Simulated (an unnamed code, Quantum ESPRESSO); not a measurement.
# Mg(0001), 4 layers, one monolayer of Li on fcc sites against a metal electrode, part 2 of 6

Wanted: the capacitance of Mg(0001), 4 layers, one monolayer of Li on fcc sites by the effective screening medium.

Quantum ESPRESSO 7.5; plane-wave DFT, PBE, GBRV ultrasoft pseudopotentials; geometry by the unnamed code with PAW datasets.

So far. Step 2 (Relaxation with the unnamed code): The relaxation lowers the energy by 32 meV an atom. Held were the atoms numbered 1 and 2; the forces quoted are those on the free ones.

## Step 3: Ground state: charge -0.0268 e

ESM with bc3 puts vacuum below and a metal electrode at the cell's upper end, z = c/2, which holds the counter charge and sets the zero of potential. tot_charge counts missing electrons, so a negative value adds electrons. The energies and forces that the log prints for charged cells are not used here.

Level of this step: plane-wave DFT, PBE, GBRV ultrasoft pseudopotentials (Quantum ESPRESSO 7.5).

q0.in reads:

```
&control
  prefix = 'q0'
  outdir = './out'
  pseudo_dir = './pseudo'
  calculation = 'scf'
  tprnfor = .true.
/
&system
  ibrav = 0
  nat = 5
  ntyp = 2
  ecutwfc = 40
  ecutrho = 200
  occupations = 'smearing'
  smearing = 'mv'
  degauss = 0.02
  assume_isolated = 'esm'
  esm_bc = 'bc3'
  tot_charge = -0.0268
/
&electrons
  conv_thr = 1e-08
  mixing_beta = 0.4
  electron_maxstep = 120
  mixing_mode = 'local-TF'
/
ATOMIC_SPECIES
  Mg  24.3050  mg_pbe_v1.4.uspp.F.UPF
  Li  6.9400  li_pbe_v1.4.uspp.F.UPF
CELL_PARAMETERS angstrom
  3.20999999997226 0.00000000000000 0.00000000000000
  1.60499999998613 2.77994154612402 0.00000000000000
  0.00000000000000 0.00000000000000 25.81956000000000
ATOMIC_POSITIONS crystal
  Mg  0.666666666667 0.666666666667 -0.119285675178
  Mg  -0.000000000000 -0.000000000000 -0.018334303478
  Mg  0.666666666667 0.666666666667 0.081713022938
  Mg  -0.000000000000 -0.000000000000 0.182471041087
  Li  0.333333333333 0.333333333333 0.276151245311
K_POINTS automatic
  12 12 1 0 0 0
```

Started as:

```console
OMP_NUM_THREADS=1 mpirun -n 4 pw.x -nk 4 -in q0.in > q0.out
```

The log of the run:

```text
Program PWSCF v.7.5 starts
[citation notice left out]

     Parallel version (MPI & OpenMP), running on       4 processor cores
     Number of MPI processes:                 4
     Threads/MPI process:                     1

     MPI processes distributed on     1 nodes
[...]
Current dimensions of program PWSCF are:
     Max number of different atomic species (ntypx) = 10
     Max number of k-points (npk) =  40000
     Max angular momentum in pseudopotentials (lmaxx) =  4
     Message from routine setup:
     using ibrav=0 with symmetry is DISCOURAGED, use correct ibrav instead

     K-points division:     npool     =       4
     Subspace diagonalization in iterative solution of the eigenvalue problem:
     a serial algorithm will be used

     G-vector sticks info
     --------------------
     sticks:   dense  smooth     PW     G-vecs:    dense   smooth      PW
     Sum         511     409    121                74445    53081    9351

     Using Slab Decomposition

     bravais-lattice index     =            0
     lattice parameter (alat)  =       6.0660  a.u.
     unit-cell volume          =    1554.8415 (a.u.)^3
     number of atoms/cell      =            5
     number of atomic types    =            2
     number of electrons       =        43.03
     number of Kohn-Sham states=           26
     kinetic-energy cutoff     =      40.0000  Ry
     charge density cutoff     =     200.0000  Ry
     scf convergence threshold =      1.0E-08
     mixing beta               =       0.4000
     number of iterations used =            8  local-TF  mixing
     Exchange-correlation=  SLA  PW   PBX  PBC
                           (   1   4   3   4   0   0   0)

     Effective Screening Medium Method
     =================================
     Boundary Conditions: Vacuum-Slab-Metal
     total charge in unit cell        =  -0.0268
     grid points for fit at edges     =        4

     celldm(1)=   6.066021  celldm(2)=   0.000000  celldm(3)=   0.000000
     celldm(4)=   0.000000  celldm(5)=   0.000000  celldm(6)=   0.000000

     crystal axes: (cart. coord. in units of alat)
               a(1) = (   1.000000   0.000000   0.000000 )
               a(2) = (   0.500000   0.866025   0.000000 )
               a(3) = (   0.000000   0.000000   8.043477 )

     reciprocal axes: (cart. coord. in units 2 pi/alat)
               b(1) = (  1.000000 -0.577350  0.000000 )
               b(2) = (  0.000000  1.154701  0.000000 )
               b(3) = (  0.000000  0.000000  0.124324 )

     PseudoPot. # 1 for Mg read from file:
     ./pseudo/mg_pbe_v1.4.uspp.F.UPF
     Pseudo is Ultrasoft, Zval = 10.0
     Generated by new atomic code, or converted to UPF format
     Using radial grid of  821 points,  7 beta functions with:
                l(1) =   0
                l(2) =   0
                l(3) =   0
                l(4) =   1
                l(5) =   1
                l(6) =   2
                l(7) =   2
     Q(r) pseudized with  8 coefficients,  rinner =    1.200   1.200   1.200
                                                       1.200   1.200

     PseudoPot. # 2 for Li read from file:
     ./pseudo/li_pbe_v1.4.uspp.F.UPF
     Pseudo is Ultrasoft, Zval =  3.0
     Generated by new atomic code, or converted to UPF format
     Using radial grid of  751 points,  5 beta functions with:
                l(1) =   0
                l(2) =   0
                l(3) =   0
                l(4) =   1
                l(5) =   1
     Q(r) pseudized with 10 coefficients,  rinner =    1.150   1.150   1.150

     atomic species   valence    mass     pseudopotential
     Mg               10.00    24.30500     Mg( 1.00)
     Li                3.00     6.94000     Li( 1.00)

      6 Sym. Ops. (no inversion) found

   Cartesian axes

     site n.     atom                  positions (alat units)
         1        Mg     tau(   1) = (   1.0000000   0.5773503  -0.9594715  )
         2        Mg     tau(   2) = (  -0.0000000  -0.0000000  -0.1474715  )
         3        Mg     tau(   3) = (   1.0000000   0.5773503   0.6572568  )
         4        Mg     tau(   4) = (   0.0000000   0.0000000   1.4677016  )
         5        Li     tau(   5) = (   0.5000000   0.2886751   2.2212161  )

     number of k points=    19  Marzari-Vanderbilt smearing, width (Ry)=  0.0200
                       cart. coord. in units 2pi/alat
        k(    1) = (   0.0000000   0.0000000   0.0000000), wk =   0.0138889
        k(    2) = (   0.0000000   0.0962250   0.0000000), wk =   0.0833333
        k(    3) = (   0.0000000   0.1924501   0.0000000), wk =   0.0833333
        k(    4) = (   0.0000000   0.2886751   0.0000000), wk =   0.0833333
        k(    5) = (   0.0000000   0.3849002   0.0000000), wk =   0.0833333
        k(    6) = (   0.0000000   0.4811252   0.0000000), wk =   0.0833333
        k(    7) = (   0.0000000  -0.5773503   0.0000000), wk =   0.0416667
        k(    8) = (   0.0833333   0.1443376   0.0000000), wk =   0.0833333
        k(    9) = (   0.0833333   0.2405626   0.0000000), wk =   0.1666667
        k(   10) = (   0.0833333   0.3367877   0.0000000), wk =   0.1666667
[...]
k(   19) = (   0.3333333  -0.5773503   0.0000000), wk =   0.0277778

     Dense  grid:    74445 G-vectors     FFT dimensions: (  27,  27, 225)

     Smooth grid:    53081 G-vectors     FFT dimensions: (  25,  25, 200)

     Initial potential from superposition of free atoms

     starting charge      41.3483, renormalised to      43.0268

     negative rho (up, down):  5.484E-04 0.000E+00
     Starting wfcs are   25 randomized atomic wfcs +    1 random wfcs

     Self-consistent Calculation

     iteration #  1     ecut=    40.00 Ry     beta= 0.40
     Davidson diagonalization with overlap
     c_bands:  3 eigenvalues not converged
     c_bands:  3 eigenvalues not converged
     c_bands:  5 eigenvalues not converged
     c_bands:  3 eigenvalues not converged
     c_bands:  1 eigenvalues not converged
     ethr =  1.00E-02,  avg # of iterations = 21.3

     negative rho (up, down):  1.284E-01 0.000E+00

     total energy              =    -506.73585756 Ry
     estimated scf accuracy    <     228.19972813 Ry

     iteration #  2     ecut=    40.00 Ry     beta= 0.40
[...]
c_bands:  1 eigenvalues not converged
[...]
estimated scf accuracy    <       2.87742867 Ry

     iteration #  7     ecut=    40.00 Ry     beta= 0.40
[...]
negative rho (up, down):  1.669E-01 0.000E+00

[...]
total energy              =    -518.29662712 Ry
     estimated scf accuracy    <      20.21502087 Ry

     iteration #  8     ecut=    40.00 Ry     beta= 0.40
[...]
negative rho (up, down):  2.616E-01 0.000E+00

[...]
total energy              =    -521.33873905 Ry
     estimated scf accuracy    <      55.42702660 Ry

     iteration #  9     ecut=    40.00 Ry     beta= 0.40
[...]
c_bands:  1 eigenvalues not converged
[...]
negative rho (up, down):  8.780E-02 0.000E+00

[...]
total energy              =    -516.01414625 Ry
     estimated scf accuracy    <      94.32583725 Ry

     iteration # 10     ecut=    40.00 Ry     beta= 0.40
[...]
negative rho (up, down):  3.411E-02 0.000E+00

[...]
total energy              =    -516.80347062 Ry
     estimated scf accuracy    <      16.84646086 Ry

     iteration # 11     ecut=    40.00 Ry     beta= 0.40
[...]
negative rho (up, down):  3.654E-02 0.000E+00

[...]
total energy              =    -516.94687518 Ry
     estimated scf accuracy    <       9.75820982 Ry

     iteration # 12     ecut=    40.00 Ry     beta= 0.40
[...]
negative rho (up, down):  3.811E-02 0.000E+00

[...]
total energy              =    -517.09535609 Ry
     estimated scf accuracy    <       9.40611944 Ry

[... 32 further iterations ...]
     iteration # 45     ecut=    40.00 Ry     beta= 0.40
[...]
c_bands:  1 eigenvalues not converged
     c_bands:  1 eigenvalues not converged
[...]
negative rho (up, down):  2.014E-04 0.000E+00

[...]
total energy              =    -515.74096891 Ry
     estimated scf accuracy    <       0.00001455 Ry

     iteration # 46     ecut=    40.00 Ry     beta= 0.40
[...]
negative rho (up, down):  5.127E-05 0.000E+00

[...]
total energy              =    -515.73700363 Ry
     estimated scf accuracy    <       0.00000490 Ry

     iteration # 47     ecut=    40.00 Ry     beta= 0.40
[...]
negative rho (up, down):  3.746E-05 0.000E+00

[...]
total energy              =    -515.73574156 Ry
     estimated scf accuracy    <       0.00000119 Ry

     iteration # 48     ecut=    40.00 Ry     beta= 0.40
[...]
c_bands:  1 eigenvalues not converged
[...]
negative rho (up, down):  3.138E-05 0.000E+00

[...]
total energy              =    -515.73657456 Ry
     estimated scf accuracy    <       0.00000326 Ry

     iteration # 49     ecut=    40.00 Ry     beta= 0.40
[...]
negative rho (up, down):  3.295E-05 0.000E+00

[...]
total energy              =    -515.73694227 Ry
     estimated scf accuracy    <       0.00000020 Ry

     iteration # 50     ecut=    40.00 Ry     beta= 0.40
[...]
negative rho (up, down):  2.720E-05 0.000E+00

[...]
total energy              =    -515.73698889 Ry
     estimated scf accuracy    <       0.00000022 Ry

     iteration # 51     ecut=    40.00 Ry     beta= 0.40
[...]
negative rho (up, down):  2.728E-05 0.000E+00

[...]
total energy              =    -515.73709261 Ry
     estimated scf accuracy    <       0.00000010 Ry

     iteration # 52     ecut=    40.00 Ry     beta= 0.40
[...]
negative rho (up, down):  2.428E-05 0.000E+00

[...]
total energy              =    -515.73713302 Ry
     estimated scf accuracy    <       0.00000002 Ry

     iteration # 53     ecut=    40.00 Ry     beta= 0.40
[...]
negative rho (up, down):  2.391E-05 0.000E+00

[...]
total energy              =    -515.73712251 Ry
     estimated scf accuracy    <       0.00000001 Ry

     iteration # 54     ecut=    40.00 Ry     beta= 0.40
[...]
negative rho (up, down):  2.330E-05 0.000E+00

[...]
End of self-consistent calculation

          k = 0.0000 0.0000 0.0000 (  6531 PWs)   bands (ev):

   -77.8159 -77.6035 -77.5773 -77.5636 -48.5565 -44.6059 -44.5615 -44.5615
   -44.3769 -44.3614 -44.3614 -44.3524 -44.3342 -44.3342 -44.3334 -44.3199
   -44.3199  -8.2102  -7.4778  -6.3093  -4.7827  -3.2819  -2.1790  -0.5275
     0.6854   1.3631

          k = 0.0000 0.0962 0.0000 (  6607 PWs)   bands (ev):

   -77.8157 -77.6034 -77.5772 -77.5634 -48.5561 -44.6057 -44.5630 -44.5619
   -44.3766 -44.3630 -44.3618 -44.3521 -44.3360 -44.3345 -44.3331 -44.3214
   -44.3203  -8.0748  -7.3436  -6.1778  -4.6571  -3.1635  -2.0549  -0.4014
     0.8120   1.4922

          k = 0.0000 0.1925 0.0000 (  6605 PWs)   bands (ev):

   -77.8154 -77.6031 -77.5768 -77.5631 -48.5548 -44.6052 -44.5670 -44.5629
   -44.3758 -44.3672 -44.3628 -44.3515 -44.3401 -44.3356 -44.3330 -44.3253
   -44.3213  -7.6697  -6.9426  -5.7849  -4.2825  -2.8095  -1.6838  -0.0276
     1.1884   1.8728

          k = 0.0000 0.2887 0.0000 (  6621 PWs)   bands (ev):

   -77.8150 -77.6026 -77.5764 -77.5627 -48.5532 -44.6045 -44.5726 -44.5643
   -44.3749 -44.3728 -44.3642 -44.3510 -44.3453 -44.3370 -44.3334 -44.3304
   -44.3227  -6.9987  -6.2786  -5.1350  -3.6658  -2.2251  -1.0720   0.5583
     1.7635   2.3752

          k = 0.0000 0.3849 0.0000 (  6654 PWs)   bands (ev):

   -77.8146 -77.6022 -77.5760 -77.5623 -48.5515 -44.6038 -44.5781 -44.5657
   -44.3787 -44.3737 -44.3657 -44.3521 -44.3490 -44.3384 -44.3359 -44.3330
   -44.3240  -6.0680  -5.3581  -4.2371  -2.8252  -1.4491  -0.2824   0.1778
     0.8321   1.5728

          k = 0.0000 0.4811 0.0000 (  6662 PWs)   bands (ev):

   -77.8143 -77.6019 -77.5756 -77.5620 -48.5502 -44.6033 -44.5821 -44.5667
   -44.3827 -44.3732 -44.3667 -44.3551 -44.3498 -44.3395 -44.3389 -44.3334
   -44.3250  -4.8866  -4.1922  -3.1161  -2.0149  -1.6314  -1.0524  -0.3848
     0.0616   0.9428

[...]
the Fermi energy is    -1.6111 ev

!    total energy              =    -515.73716535 Ry
     estimated scf accuracy    <          1.2E-09 Ry
     smearing contrib. (-TS)   =      -0.00095126 Ry
     internal energy E=F+TS    =    -515.73621409 Ry

     The total energy is F=E-TS. E is the sum of the following terms:
     one-electron contribution =  -27391.10681872 Ry
     hartree contribution      =   13674.63457023 Ry
     xc contribution           =     -70.80563544 Ry
     ewald contribution        =   13271.54166984 Ry

     convergence has been achieved in  54 iterations

     Forces acting on atoms (cartesian axes, Ry/au):

     atom    1 type  1   force =     0.00000000    0.00000000   -0.00053155
     atom    2 type  1   force =     0.00000000    0.00000000    0.00058222
     atom    3 type  1   force =     0.00000000    0.00000000   -0.00006295
     atom    4 type  1   force =     0.00000000    0.00000000   -0.00071927
     atom    5 type  2   force =     0.00000000    0.00000000    0.00072126

     Total force =     0.001290     Total SCF correction =     0.000212
     SCF correction compared to forces is large: reduce conv_thr to get better values

[...]
=------------------------------------------------------------------------------=
   JOB DONE.
=------------------------------------------------------------------------------=
[...]
```

Hardware: 4 MPI ranks of Arm Neoverse V2, shared host.

This step gave:

| Property | Result |
| --- | --- |
| Fermi energy | -1.611 eV |
| vacuum line at the lower end of the cell, over the Fermi level | 3.755 eV |
| slope of the potential above | -0.5385 eV/Å |
| vacuum line at the upper end of the cell, over the Fermi level | 1.612 eV |

The potential energy, planar mean oscillates, so the rows of the table below give means over windows of 2.64 Å about each position, cut where the curve ends. Its maxima inside the range that stand out by 2 % of the span (Å: eV): -1.7: 0.974, 0.8: 0.960, 3.4: 0.984, 6.1: 1.30, 9.5: 3.10. Its minima: -3.1: -10.9, -0.5: -10.9, 2.1: -10.8, 4.7: -10.9, 7.2: -2.45.

Electrostatic potential energy of an electron; zero at the Fermi level. The potential energy, planar mean by z; means over each step:

```tsv
z (Å)	potential energy, planar mean (eV)
-11.53	3.75
-8.89	3.75
-6.25	3.64
-3.61	-3.23
-0.97	-3.70
1.67	-3.71
4.31	-3.71
6.95	-0.319
9.59	2.83
12.23	2.16
```

Routines nest. By routine:

```tsv
routine	calls
PWSCF	1
electrons	1
c_bands	54
cegterg	272
h_psi	1839
fftw	42920
vloc_psi	1839
mix_rho	54
sum_band	54
ffts	6606
calbec	2129
add_vuspsi	1839
h_psi:calbec	1839
s_psi	1839
```

The run needed 54 iterations to bring the estimated error under 1e-08 Ry.

Inside the slab this potential holds the local part of the pseudopotentials, which can be repulsive at the nuclei; only its value in the vacuum has a meaning of its own.

Gauss's law asks for a slope of 180.95 q/A = -0.543 eV/Å in the gap; the run gives -0.539.

## Step 4: SCF with pw.x: charge -0.0134 e

The charge is stepped; where the run before has converged, its density is the start.

q1.in is the input of step 3 with these lines changed:

```diff
@@ -1,3 +1,3 @@
 &control
-  prefix = 'q0'
+  prefix = 'q1'
   outdir = './out'
@@ -18,3 +18,3 @@
   esm_bc = 'bc3'
-  tot_charge = -0.0268
+  tot_charge = -0.0134
 /
@@ -25,2 +25,3 @@
   mixing_mode = 'local-TF'
+  startingpot = 'file'
 /
```

Started as:

```console
cp -r out/q0.save out/q1.save
OMP_NUM_THREADS=1 mpirun -n 4 pw.x -nk 4 -in q1.in > q1.out
```

The log of the run:

```text
[banner, memory and clock lines left out]
Program PWSCF v.7.5 starts
[...]
Message from routine setup:
[...]
number of electrons       =        43.01
     number of Kohn-Sham states=           26
     kinetic-energy cutoff     =      40.0000  Ry
     charge density cutoff     =     200.0000  Ry
[...]
number of k points=    19  Marzari-Vanderbilt smearing, width (Ry)=  0.0200
[...]
Dense  grid:    74445 G-vectors     FFT dimensions: (  27,  27, 225)
[...]
The initial density is read from file :
[...]
negative rho (up, down):  2.329E-05 0.000E+00
     Starting wfcs are   25 randomized atomic wfcs +    1 random wfcs
[...]
negative rho (up, down):  1.014E-04 0.000E+00
[...]
estimated scf accuracy    <       1.20009822 Ry
[...]
negative rho (up, down):  2.489E-04 0.000E+00
[...]
estimated scf accuracy    <       0.35231270 Ry
[...]
negative rho (up, down):  1.302E-05 0.000E+00
[...]
estimated scf accuracy    <       0.06553706 Ry
[...]
negative rho (up, down):  3.803E-08 0.000E+00
[...]
estimated scf accuracy    <       0.01156328 Ry
[...]
estimated scf accuracy    <       0.00899669 Ry
[...]
estimated scf accuracy    <       0.00292197 Ry
[...]
estimated scf accuracy    <       0.00097459 Ry
[...]
estimated scf accuracy    <       0.00081412 Ry
[...]
estimated scf accuracy    <       0.00039621 Ry
[...]
estimated scf accuracy    <       0.00053816 Ry
[...]
negative rho (up, down):  1.025E-07 0.000E+00
[...]
estimated scf accuracy    <       0.00018733 Ry
[...]
negative rho (up, down):  6.708E-06 0.000E+00
[...]
estimated scf accuracy    <       0.00001140 Ry
[...]
negative rho (up, down):  3.554E-06 0.000E+00
[...]
estimated scf accuracy    <       0.00000399 Ry
[...]
negative rho (up, down):  5.997E-06 0.000E+00
[...]
estimated scf accuracy    <       0.00001277 Ry
[...]
negative rho (up, down):  4.463E-06 0.000E+00
[...]
estimated scf accuracy    <       0.00000386 Ry
[...]
negative rho (up, down):  1.821E-05 0.000E+00
[...]
estimated scf accuracy    <       0.00000075 Ry
[...]
negative rho (up, down):  1.928E-05 0.000E+00
[...]
estimated scf accuracy    <       0.00000121 Ry
[...]
negative rho (up, down):  2.362E-05 0.000E+00
[...]
estimated scf accuracy    <       0.00000016 Ry
[...]
negative rho (up, down):  2.392E-05 0.000E+00
[...]
estimated scf accuracy    <       0.00000008 Ry
[...]
negative rho (up, down):  2.534E-05 0.000E+00
[...]
estimated scf accuracy    <       0.00000005 Ry
[...]
negative rho (up, down):  2.605E-05 0.000E+00
[...]
the Fermi energy is    -2.5101 ev
!    total energy              =    -515.73162593 Ry
     estimated scf accuracy    <          1.4E-09 Ry
     smearing contrib. (-TS)   =      -0.00101584 Ry
     internal energy E=F+TS    =    -515.73061009 Ry
[...]
one-electron contribution =  -27388.26155850 Ry
     hartree contribution      =   13671.79191488 Ry
     xc contribution           =     -70.80263632 Ry
     ewald contribution        =   13271.54166984 Ry
     convergence has been achieved in  21 iterations
[...]
Total force =     0.001043     Total SCF correction =     0.000127
[...]
```

This step gave:

- Fermi energy: -2.510 eV
- vacuum line at the lower end of the cell, over the Fermi level: 3.750 eV
- slope of the potential above: -0.2691 eV/Å
- vacuum line at the upper end of the cell, over the Fermi level: 2.511 eV

The electrode's potential over the Fermi level goes from 1.612 to 2.511 eV, the far face's from 3.755 to 3.750 eV.

(Continued in part 3 of 6.)

[Logs are printed without paths, hosts, clocks, repeated set-up lines and the standing remarks that a program may print on its own settings, such as how far it seeks lower states.]

[Hosts, paths, dates, database ids (printed as entryN), source tags and the programs' standing remarks are cut or masked in the printed files.]

[Maps of the electrostatic potential energy from the unnamed code leave out the sawtooth potential of an applied field or a dipole correction, so their vacuum need not be flat; planar profiles and work functions include it.]
